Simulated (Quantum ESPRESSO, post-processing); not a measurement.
# 1T-NiCl2, 1 layer: parallel layout and speed, part 4 of 4

Wanted: time, iterations and memory of 1T-NiCl2, 1 layer by layout of ranks, pools and threads.

Quantum ESPRESSO 7.5; plane-wave DFT, PBE, GBRV ultrasoft pseudopotentials.

So far. Step 7 (SCF with pw.x: 1 rank, 1 pool, 4 threads a rank): Counted from each run's own zero (the Fermi level), the vacuum level differs from the first run's by +0 meV. Step 8 (SCF with pw.x: 2 ranks, 2 pools, 1 thread a rank): Counted from each run's own zero (the Fermi level), the vacuum level differs from the first run's by +1 meV.

**9. Ground state: 1 rank, 1 pool, 1 thread a rank**

Contents of c7.in:

```
&control
  prefix = 'c7'
  outdir = './out'
  pseudo_dir = './pseudo'
  calculation = 'scf'
  tprnfor = .true.
/
&system
  ibrav = 0
  nat = 3
  ntyp = 2
  ecutwfc = 40
  ecutrho = 200
  occupations = 'smearing'
  smearing = 'fd'
  degauss = 0.004
  assume_isolated = 'esm'
  esm_bc = 'bc1'
  nspin = 2
  starting_magnetization(2) = 0.33
/
&electrons
  conv_thr = 1e-07
  mixing_beta = 0.4
  electron_maxstep = 120
  mixing_mode = 'local-TF'
/
ATOMIC_SPECIES
  Cl  35.4500  cl_pbe_v1.4.uspp.F.UPF
  Ni  58.6934  ni_pbe_v1.4.uspp.F.UPF
CELL_PARAMETERS angstrom
  3.50000000000000 0.00000000000000 0.00000000000000
  -1.75000000000000 3.03108891324554 0.00000000000000
  0.00000000000000 0.00000000000000 18.82886923170211
ATOMIC_POSITIONS crystal
  Cl  0.666666666667 0.333333333333 -0.048565561989
  Ni  0.000000000000 0.000000000000 0.000000000000
  Cl  0.333333333333 0.666666666667 0.048565561989
K_POINTS automatic
  12 12 1 0 0 0
```

Run with:

```bash
$ OMP_NUM_THREADS=1 pw.x -nk 1 -in c7.in > c7.out
```

Output:

```text
[banner, memory and clock lines left out]
Program PWSCF v.7.5 starts
[...]
Message from routine setup:
[...]
number of electrons       =        32.00
     number of Kohn-Sham states=           20
     kinetic-energy cutoff     =      40.0000  Ry
     charge density cutoff     =     200.0000  Ry
[...]
number of k points=    19  Fermi-Dirac smearing, width (Ry)=  0.0040
[...]
Dense  grid:    64295 G-vectors     FFT dimensions: (  30,  30, 162)
[...]
negative rho (up, down):  1.748E-02 1.703E-02
     Starting wfcs are   21 randomized atomic wfcs
[...]
negative rho (up, down):  4.494E-02 3.218E-02
[...]
estimated scf accuracy    <      31.41786008 Ry
     total magnetization       =     0.82 Bohr mag/cell
     absolute magnetization    =     2.31 Bohr mag/cell
[...]
negative rho (up, down):  4.169E-02 3.326E-02
[...]
estimated scf accuracy    <       0.46763408 Ry
     total magnetization       =     2.00 Bohr mag/cell
     absolute magnetization    =     2.13 Bohr mag/cell
[...]
negative rho (up, down):  3.610E-02 3.223E-02
[...]
estimated scf accuracy    <       0.21337321 Ry
     total magnetization       =     2.00 Bohr mag/cell
     absolute magnetization    =     2.08 Bohr mag/cell
[...]
negative rho (up, down):  3.306E-02 3.105E-02
[...]
estimated scf accuracy    <       0.03048732 Ry
     total magnetization       =     2.00 Bohr mag/cell
     absolute magnetization    =     2.09 Bohr mag/cell
[...]
negative rho (up, down):  2.964E-02 2.867E-02
[...]
estimated scf accuracy    <       0.00746192 Ry
     total magnetization       =     2.00 Bohr mag/cell
     absolute magnetization    =     2.07 Bohr mag/cell
[...]
negative rho (up, down):  2.818E-02 2.720E-02
[...]
estimated scf accuracy    <       0.00442349 Ry
     total magnetization       =     2.00 Bohr mag/cell
     absolute magnetization    =     2.07 Bohr mag/cell
[...]
negative rho (up, down):  2.349E-02 2.249E-02
[...]
estimated scf accuracy    <       0.00099280 Ry
     total magnetization       =     2.00 Bohr mag/cell
     absolute magnetization    =     2.07 Bohr mag/cell
[...]
negative rho (up, down):  2.079E-02 1.972E-02
[...]
estimated scf accuracy    <       0.00270403 Ry
     total magnetization       =     2.00 Bohr mag/cell
     absolute magnetization    =     2.06 Bohr mag/cell
[...]
negative rho (up, down):  1.818E-02 1.719E-02
[...]
estimated scf accuracy    <       0.00068697 Ry
     total magnetization       =     2.00 Bohr mag/cell
     absolute magnetization    =     2.06 Bohr mag/cell
[...]
negative rho (up, down):  1.599E-02 1.544E-02
[...]
estimated scf accuracy    <       0.00025930 Ry
     total magnetization       =     2.00 Bohr mag/cell
     absolute magnetization    =     2.06 Bohr mag/cell
[...]
negative rho (up, down):  1.568E-02 1.538E-02
[...]
estimated scf accuracy    <       0.00016715 Ry
     total magnetization       =     2.00 Bohr mag/cell
     absolute magnetization    =     2.06 Bohr mag/cell
[...]
negative rho (up, down):  1.580E-02 1.547E-02
[...]
estimated scf accuracy    <       0.00002229 Ry
     total magnetization       =     2.00 Bohr mag/cell
     absolute magnetization    =     2.06 Bohr mag/cell
[...]
negative rho (up, down):  1.580E-02 1.547E-02
[...]
estimated scf accuracy    <       0.00001133 Ry
     total magnetization       =     2.00 Bohr mag/cell
     absolute magnetization    =     2.06 Bohr mag/cell
[...]
negative rho (up, down):  1.575E-02 1.543E-02
[...]
estimated scf accuracy    <       0.00000931 Ry
     total magnetization       =     2.00 Bohr mag/cell
     absolute magnetization    =     2.06 Bohr mag/cell
[...]
negative rho (up, down):  1.578E-02 1.545E-02
[...]
estimated scf accuracy    <       0.00000420 Ry
     total magnetization       =     2.00 Bohr mag/cell
     absolute magnetization    =     2.06 Bohr mag/cell
[...]
negative rho (up, down):  1.578E-02 1.545E-02
[...]
estimated scf accuracy    <       0.00000049 Ry
     total magnetization       =     2.00 Bohr mag/cell
     absolute magnetization    =     2.06 Bohr mag/cell
[...]
negative rho (up, down):  1.577E-02 1.543E-02
[...]
the Fermi energy is    -5.3634 ev
!    total energy              =    -409.88140708 Ry
     estimated scf accuracy    <       0.00000009 Ry
     smearing contrib. (-TS)   =      -0.00005341 Ry
     internal energy E=F+TS    =    -409.88135367 Ry
[...]
one-electron contribution =     291.87631754 Ry
     hartree contribution      =    -148.97650638 Ry
     xc contribution           =     -54.75940276 Ry
     ewald contribution        =    -498.02176207 Ry
     total magnetization       =     2.00 Bohr mag/cell
     absolute magnetization    =     2.06 Bohr mag/cell
     convergence has been achieved in  17 iterations
     negative rho (up, down):  1.577E-02 1.543E-02
[...]
Total force =     0.241933     Total SCF correction =     0.000588
[...]
```

The job ended after 3.7 min (1 MPI rank of Arm Neoverse V1, shared host; peak memory 0.36 GiB).

The program's own clock; routines nest. Time by routine:

```csv
routine,wall time (s),calls
PWSCF,222,1
electrons,217.1,1
c_bands,172.5,17
cegterg,168.2,646
h_psi,128.6,8315
fftw,115.6,116524
vloc_psi,110.9,8315
sum_band,29.76,17
calbec,10.43,9113
add_vuspsi,8.9,8315
s_psi,8.44,8315
h_psi:calbec,8.39,8315
newd,8.27,18
mix_rho,5.11,17
```

Counted from each run's own zero (the Fermi level), the vacuum level differs from the first run's by +1 meV.

**10. The series side by side**

All levels:

| level | vacuum level over the Fermi level (eV) | its change from the first (meV) | energy from the first (meV an atom) | SCF iterations | wall time (s) | peak memory (GiB) | CPU time (s) |
| --- | --- | --- | --- | --- | --- | --- | --- |
| 4 ranks, 4 pools, 1 thread a rank | 5.362 | 0 | 0 | 19 | 77.14 | 0.64 | 308.1 |
| 4 ranks, 2 pools, 1 thread a rank | 5.363 | 0.4 | 4.99e-4 | 19 | 74.66 | 0.41 | 298.2 |
| 4 ranks, 1 pool, 1 thread a rank | 5.361 | -1.2 | 4.54e-5 | 20 | 74.42 | 0.5 | 297.2 |
| 2 ranks, 2 pools, 2 threads a rank | 5.365 | 2.8 | 4.54e-5 | 17 | 214.4 | 0.46 | 551.7 |
| 2 ranks, 1 pool, 2 threads a rank | 5.359 | -2.8 | 1.59e-4 | 18 | 89.7 | 0.41 | 279.9 |
| 1 rank, 1 pool, 4 threads a rank | 5.362 | 0.2 | -1.13e-4 | 17 | 396.7 | 0.36 | 871.2 |
| 2 ranks, 2 pools, 1 thread a rank | 5.363 | 0.6 | -9.07e-5 | 17 | 119.3 | 0.46 | 238.3 |
| 1 rank, 1 pool, 1 thread a rank | 5.363 | 1.2 | 2.49e-4 | 17 | 222.5 | 0.36 | 222.4 |

**11. Worked from the printed numbers**

Efficiency = (t₁ n₁)/(t₂ n₂) an iteration = (222.5/17 × 1) / (74.4/20 × 4) = 0.88.

**12. Results**

```json
{"fastest": "4 ranks, 1 pool, 1 thread a rank: 74 s, 20 iterations", "slowest that converged": "1 rank, 1 pool, 4 threads a rank: 6.6 min, 17 iterations", "largest change of the vacuum level": "3 meV"}
```

What this shows: The fastest choice is 4 ranks, 1 pool, 1 thread a rank: 74 s, 20 iterations. From 1 to 4 cores the time an iteration falls from 13 to 3.7 s, a parallel efficiency of 88 % by this measure and of 75 % in wall time; iterations differ in number and cost. On all 4 cores the layouts span 3.7 s (4 ranks, 1 pool, 1 thread a rank) to 23 s an iteration (1 rank, 1 pool, 4 threads a rank), and 0.36 to 0.64 GiB. Some layouts with several threads a rank ran hardly faster than one core, or slower; the cause (binding, or neighbours on the host) was not examined. The vacuum level differs by up to 6 meV between layouts, the slack that the SCF threshold leaves. Iteration counts run from 17 to 20 with the layout alone. The sheet is magnetic and may have a gap, in which case the Fermi level sits where the smearing puts it. The times come from a shared host and are rough. Peak memory is sampled during the run and can miss the peak. The geometry is as built, not relaxed.

[Logs are printed without paths, hosts, clocks, repeated set-up lines and the standing remarks that a program may print on its own settings, such as how far it seeks lower states.]

[Hosts, paths, dates, database ids (printed as entryN), source tags and the programs' standing remarks are cut or masked in the printed files.]

[Maps of the electrostatic potential energy from the unnamed code leave out the sawtooth potential of an applied field or a dipole correction, so their vacuum need not be flat; planar profiles and work functions include it.]
